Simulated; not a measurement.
# Lattice dynamics of LaAs (model cell, started as wurtzite), part 2 of 3

Wanted: phonon frequencies of LaAs (model cell, started as wurtzite) and what follows from them.

DFT PBEsol, scalar-relativistic, plane waves, PAW.

So far. Step 3 (Relaxation, k-mesh 9×9×8, smearing width 0.1 eV): Little changed from the start: no atom moved by 0.005 Å and no cell edge by 0.1 %. The relaxed cell has a = 5.147, c = 6.072 Å (conventional setting).

The structure was built from a prototype and need not be the compound's stable phase.

## (4) Relaxing to small forces for the phonons

Phonons need a cell at rest on their own settings, so the relaxation is repeated with tight tolerances on forces and stress, using the mesh and the filling of the phonon run that follows.

input.yaml

```yaml
crystal:
  lattice:
    - [5.1468838831, 0.0, 0.0]
    - [-2.5734419415, 4.4573321931, 0.0]
    - [0.0, 0.0, 6.0722408118]
  atoms:
    - { symbol: La, position: [0.3333333333, 0.6666666667, -0.0625] }
    - { symbol: La, position: [0.6666666667, 0.3333333333, 0.4375] }
    - { symbol: As, position: [0.3333333333, 0.6666666667, 0.4375] }
    - { symbol: As, position: [0.6666666667, 0.3333333333, 0.9375] }
kpoints:
  mp_grid: { grid: [9, 9, 8] }
hamiltonian:
  xc: pbesol
scf:
  occupations: { method: gaussian, width: 0.1 }
output:
  forces: true
  stress: true
  eigenvalues: true
relax:
  adjacent_minimum: "off"
  f_tol: 0.001
  max_steps: 60
  cell: { stress_tol: 0.01 }
```

The run is started by

```console
$ dft run input.yaml --threads 4 --pin off --max-ram 7168MiB --backend cpu --events-out ev --progress --plain --runs-dir out
```

Numbers of over 12 decimals in the logs are rounded to 6 here.

What it wrote:

```text
[...]
Crystal: 4 atoms, lattice volume = 139.306 Å³
Basis set: ecut = 420 eV, 2703 PW (Γ), exchange–correlation on 72×72×90 points (8 copies of the dense FFT grid, shifted against one another)
Bands: 32, of which v1, the nominal top of the filled ones, is band 26 counted from 1 (25 counted from 0)
Symmetry: 24 space group operations
[...]
k-points: 60 of 648
[...]
--- Relaxed structure (3 steps of the walk, 3 accepted, 1 SCFs on fresh bases) ---
[...]
cell:  # Å, volume = 139.2391 Å³
    - [5.145845, -2.8861704312930076e-11, 0]
    - [-2.572922, 4.456432, 0]
    - [0, 0, 6.071795]
  atoms:
    - { symbol: La, position: [0.333333, 0.666667, -0.0625] }
    - { symbol: La, position: [0.666667, 0.333333, 0.437500] }
    - { symbol: As, position: [0.333333, 0.666667, 0.437500] }
    - { symbol: As, position: [0.666667, 0.333333, 0.937500] }
[key lines of the parts left out:]
SCF converged after 6 iterations
Free energy (F): -21953.635064 eV
Fermi energy:    7.794630 eV
P = ⅓ Tr σ = 0.0002 GPa (0.002 kbar)
```

The job ended after 20 s (4 threads of Arm Neoverse V1, shared host; peak memory 0.63 GiB).

Little changed from the start: no atom moved by 0.005 Å and no cell edge by 0.1 %.

This step gave:

```yaml
pressure: 1.87e-4 GPa
volume_per_atom: 34.81 Å³
gap_on_the_k_mesh: 0.04833 eV
direct_gap_on_mesh: 0.2639 eV
```

The forces vanish by symmetry and the pressure is 0.000 GPa, within the tolerances set. The cell now holds 34.81 Å³/atom. Within 0.01 Å the structure now has space group P6_3/mmc, not the P6_3mc of the start.

## (5) Linear response at the zone centre

The zone centre comes first: it holds the modes that light can see, as far as symmetry allows. No field response is asked, and the gap on the mesh is small against the smearing.

input.yaml, the sections that differ from step 4:

```yaml
crystal:
  lattice:
    - [5.1458446695, 0.0, 0.0]
    - [-2.5729223347, 4.4564322077, 0.0]
    - [0.0, 0.0, 6.0717946501]
  atoms:
    - { symbol: La, position: [0.3333333333, 0.6666666667, -0.0625] }
    - { symbol: La, position: [0.6666666667, 0.3333333333, 0.4375] }
    - { symbol: As, position: [0.3333333333, 0.6666666667, 0.4375] }
    - { symbol: As, position: [0.6666666667, 0.3333333333, 0.9375] }
output:
  eigenvalues: true
phonons:
  method: dfpt
# kpoints, hamiltonian, scf: as in step 4
# relax: removed
```

What it wrote:

```text
zone centre: on kpoints.mp_grid the ground state, and the responses unless they are solved on pairs of k-points, stand on 125 of the mesh's 648 k-points, reduced under 4 symmetry operations, with k and −k counted as one. Each operation leaves every solved displacement unchanged or reverses it
[...]
Crystal: 4 atoms, lattice volume = 139.239 Å³
Basis set: ecut = 420 eV, 2703 PW (Γ), exchange–correlation on 72×72×96 points (8 copies of the dense FFT grid, shifted against one another)
Bands: 32, of which v1, the nominal top of the filled ones, is band 26 counted from 1 (25 counted from 0)
Symmetry: 24 space group operations
k-points: 125 of 648 (irreducible under 4 space group operations, time reversal used)
[...]
SCF iter   1: F=—  HF=-21953.637548 eV  |F-HF|=—  |Δ(HF+E_count)|=         —  Δρ=2.22e-3  dr2=1.11e-2  ethr=1.77e-3  ⟨swp⟩=6.6  Hψ=15718  notcnv=0
[...]
SCF iter  11: F=-21953.635064 eV  HF=-21953.635064 eV  |F-HF|=1.46e-11  |Δ(HF+E_count)|=  1.16e-10  Δρ=5.40e-8  dr2=4.49e-12  ethr=1.00e-12  ⟨swp⟩=14.7  Hψ=22637  notcnv=0
SCF 1 converged in 11 iterations: F = -21953.635064 eV  dr2 = 4.49e-12
[...]
DFPT response loops at Γ: preconditioner auto → Kerker (q_TF=auto, 2.315 Å⁻¹) (partly filled bands, converged f_vac=0.098); β = 1.00, the filter's whole step (`scf.mixing.beta` (0.50) is not read by the response loops under this deck's `scf.mixing.preconditioner`; to damp them name `kerker` or `kerker_dos`, under which they read `scf.mixing.beta`, and type it under 1.00, their step now; both keys bind the ground state too); Broyden in place of MSR1
SCF converged after 11 iterations
Free energy (F): -21953.635064 eV
[...]
Internal energy: -21953.634737 eV  (E = F + TS)
E sigma→0 (E₀):  -21953.634900 eV
Entropy (-TS):   -0.000327 eV (-0.082 meV/atom)
Fermi energy:    7.794630 eV
[...]
--- Band table (eV; the first three rows and the last of 125) ---
  k-point 0: bands = [... 22 lower, 6.1681, 6.1681, 6.8695, 7.7927, 8.8623, 8.8623, 9.1102, 9.9464, ... 2 higher]
  k-point 1: bands = [... 22 lower, 6.1323, 6.1323, 6.6454, 7.3578, 8.9895, 8.9895, 9.1582, 9.9592, ... 2 higher]
  k-point 2: bands = [... 22 lower, 6.0454, 6.0454, 6.1619, 6.5665, 9.2816, 9.3046, 9.3046, 9.9665, ... 2 higher]
  k-point 124: bands = [... 22 lower, 6.2209, 6.2209, 6.5602, 6.5602, 9.4997, 9.4997, 9.8167, 9.8167, ... 2 higher]
--- Phonons (Γ-DFPT): 4 representative perturbations + reference, on 125 of 648 k-points (Σ response iterations 12) ---
  k mesh reduced under 4 symmetry operations, with k and −k counted as one. Each operation leaves every solved displacement unchanged or reverses it
  ASR residual: 2.609e-5 → 0.000e0 eV/Å²; symmetrization residual: 2.053e-6 eV/Å²
  ASR residual per site (eV/Å²): 2.61e-5 2.61e-5 9.17e-6 9.17e-6
  Γ frequencies (cm⁻¹): 0.00 0.00 0.00 74.94 74.94 102.58 115.27 148.66 156.73 156.73 159.64 159.64
  non-analytic LO–TO correction: not included (Born effective charges unavailable; polar crystals: no LO–TO splitting at Γ)
```

The job ended after 84 s (4 threads; peak memory 2.3 GiB; 5.3 min of CPU time).

Reading the cycles: dr2 is the Hartree energy of the density residual (eV), the measure of convergence; HF is the Harris–Foulkes estimate of the energy, which meets the free energy F at convergence.

Numbers from this step:

```yaml
sum_rule_residual_before_enforcement: 2.61e-5 eV/Å²
point_group: 6/mmm
highest_optical_mode_at_the_zone_centre_no_lo_to_term: 159.6 cm⁻¹
lowest_optical_zone_centre_mode: 74.94 cm⁻¹
```

Without the LO-TO term. Patterns of degenerate modes are one choice out of their space. The modes at Γ (shares of kinetic energy by element, %):

| mode | frequency (cm⁻¹) | symmetry | La % | As % |
| --- | --- | --- | --- | --- |
| 1 | 0.0 | acoustic | 65 | 35 |
| 2 | 0.0 | acoustic | 65 | 35 |
| 3 | 0.0 | acoustic | 65 | 35 |
| 4 | 74.9 | E2g | 59 | 41 |
| 5 | 74.9 | E2g | 59 | 41 |
| 6 | 102.6 | B1g | 50 | 50 |
| 7 | 115.3 | A2u | 35 | 65 |
| 8 | 148.7 | B1g | 50 | 50 |
| 9 | 156.7 | E2g | 41 | 59 |
| 10 | 156.7 | E2g | 41 | 59 |
| 11 | 159.6 | E1u | 35 | 65 |
| 12 | 159.6 | E1u | 35 | 65 |

Displacements in mode 5 (74.9 cm⁻¹), the largest set to 1:
```
La1  0.10  0.89  0.00
La2 -0.10 -0.89  0.00
As3 -0.11 -1.00  0.00
As4  0.11  1.00  0.00
```

Displacements in mode 12 (159.6 cm⁻¹), the largest set to 1:
```
La1  0.00 -0.54  0.00
La2  0.00 -0.54  0.00
As3  0.00  1.00  0.00
As4  0.00  1.00  0.00
```

Before it was imposed, the acoustic sum rule was missed by 2.6e-5 eV/Å². Small misses are needed for a sound result but don't prove that mesh and cutoff are converged. The lowest optical mode is real, 74.9 cm⁻¹.

(Continued in part 3 of 3.)

[Logs are printed without paths, hosts, clocks, repeated set-up lines and the standing remarks that a program may print on its own settings, such as how far it seeks lower states.]

[Hosts, paths, dates, database ids (printed as entryN), source tags and the programs' standing remarks are cut or masked in the printed files.]
